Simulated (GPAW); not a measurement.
### How the form of the self-energy moves the gap of KCl (honeycomb monolayer)

The cell holds 2 atoms: 1 K and 1 Cl. Cell: a = 5.159 Å, b = 5.159 Å, c = 11.400 Å, α = 90.0°, β = 90.0°, γ = 120.0°. Vacuum lies along c.

* method: DFT, PBE, plane waves, PAW (and 3 further levels or steps)
* program: GPAW 26.7.0
* settings of one run: cutoff 450 eV, GPAW PAW setups 1.2.1 data release, 6×6×1 k-mesh, nbands 436
* cost: 4 runs, 19 min in all on 4 MPI ranks of Arm Neoverse V1, shared host (the runs of this entry)
* notes: The structure was relaxed with PBE. Bands and cutoff are finite, so the gap is not at the basis limit. The miss can reach some tenths of an eV and take either sign; the mesh is an error of its own. The program warns of a poor linear fit in the extrapolation of some level, so the extrapolated values are rough.
* one-shot HSE06: 5.965 eV
* G0W0, extrapolated in the cutoff: 8.828 eV
* one-shot Hartree-Fock: 11.637 eV
* known limits: not at the basis limit

G0W0, extrapolated in the cutoff: +2.863 eV against one-shot HSE06, at other bands or cutoff, so not like for like. One-shot Hartree-Fock: +5.672 eV against one-shot HSE06.

[Runs of the session that timed out or met a known fault of the program may be left out.]

[Hosts, paths, dates, database ids (printed as entryN), source tags and the programs' standing remarks are cut or masked in the printed files.]
